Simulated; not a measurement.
2H-TiI2 monolayer: electronic bands.

Level of theory: plane-wave DFT, PBE-D4, built-in PAW. Run with cutoff 420 eV, 12×12×1 k-mesh, smearing width 0.02585 eV, 1 layers, stack 2H-TiI2 monolayer. The program's warnings: xc potential rough in thin density. Semilocal functionals give gaps that are too small, and excitons are not included. The field series itself is without spin-orbit coupling.

The electronic bands at the labelled points (eV, zero at the Fermi level of the run, which the smearing sets inside the gap):

| point | band 20 | band 21 | band 22 | band 23 | band 24 | band 25 | band 26 | band 27 |
| --- | --- | --- | --- | --- | --- | --- | --- | --- |
| Γ | -2.97 | -2.46 | -2.46 | -0.61 | 0.68 | 0.68 | 0.76 | 0.76 |
| halfway | -3.76 | -3.21 | -3.14 | -0.87 | 0.48 | 0.62 | 0.76 | 1.19 |
| M | -3.76 | -3.60 | -3.35 | -1.19 | 0.77 | 0.88 | 1.34 | 1.45 |
| halfway | -4.45 | -4.41 | -3.57 | -0.72 | 0.65 | 0.99 | 1.07 | 1.54 |
| K | -5.18 | -5.15 | -3.56 | -0.32 | 0.42 | 0.88 | 1.19 | 1.70 |
| halfway | -3.94 | -3.61 | -3.44 | -0.79 | 0.36 | 0.71 | 0.73 | 1.37 |
| Γ | -2.97 | -2.46 | -2.46 | -0.61 | 0.68 | 0.68 | 0.76 | 0.76 |

Describe the result.

On this path the gap is indirect, 0.68 eV, with the valence top at K and the conduction bottom between K and Γ. The least direct gap is 0.74 eV. The 46 valence electrons fill 23 bands exactly, which allows a gap.

Wall times in the study that this comes from, which may hold more runs than are used here (TiI2, 3 atoms, k-mesh 12×12×1, cutoff 420 eV), all on 2 threads of Arm Neoverse N1, shared host:

| run | level | runs | wall time |
| --- | --- | --- | --- |
| cell relaxation | PBE-D4 | 1 | 2.3 min |
| SCF, bands and DOS | PBE-D4 | 2 | 48 to 49 s each |
| SCF and bands | PBE-D4 | 3 | 34 to 37 s each |
| SCF and bands | PBE, spin-orbit | 2 | 2.7 to 2.8 min each |
| SCF and bands (altered settings) | PBE-D4 | 1 | 29 s |

[Hosts, paths, dates, database ids (printed as entryN), source tags and the programs' standing remarks are cut or masked in the printed files.]

[Maps of the electrostatic potential energy from the program leave out the sawtooth potential of an applied field or a dipole correction, so their vacuum need not be flat; planar profiles and work functions include it.]
